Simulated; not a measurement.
Records of electronic-structure calculations.

```
! title: LaSi2Ru2C: relaxing a made-up structure
! method: DFT, PBE, plane-wave PAW, files of the set soft_1, scalar-relativistic, no spin, cell and ions relaxed at zero pressure; PAW set soft_1 (and 1 further level or step)
! program: unnamed code
! settings of one run: cutoff 420 eV, 7×7×5 k-mesh, Fermi-Dirac occupations, smearing width 0.05 eV, PAW set soft 1
! cost: 2 runs, 14 s in all on 4 threads of Intel Xeon Platinum 8488C (Sapphire Rapids), shared host (the runs of this entry)
! notes: Bands cross the Fermi level, so it is a metal or semimetal at this level. The electron count is odd, which forces that without spin polarisation or a larger cell. Spin-orbit coupling is left out, which can matter for elements this heavy. The runs have no spin, and magnetism wasn’t tested.
! space group, relaxed: P4/mmm
! conventional cell: a = 4.107, b = 4.107, c = 5.477 Å; α = 90.0°, β = 90.0°, γ = 90.0°
! volume per atom: 15.40 Å³ (guess 15.27)
CELL_PARAMETERS angstrom
4.10710 0.00000 0.00000
0.00000 4.10710 0.00000
0.00000 0.00000 5.47691
ATOMIC_POSITIONS crystal
La 0.00000 0.00000 0.50000
Ru 0.00000 0.50000 0.00000
Ru 0.50000 0.00000 0.00000
Si 0.50000 0.50000 0.28398
Si 0.50000 0.50000 0.71602
C 0.00000 0.00000 0.00000
```

[Logs are printed without paths, hosts, clocks, repeated set-up lines and the standing remarks that a program may print on its own settings, such as how far it seeks lower states.]

[Hosts, paths, dates, database ids (printed as entryN), source tags and the programs' standing remarks are cut or masked in the printed files.]
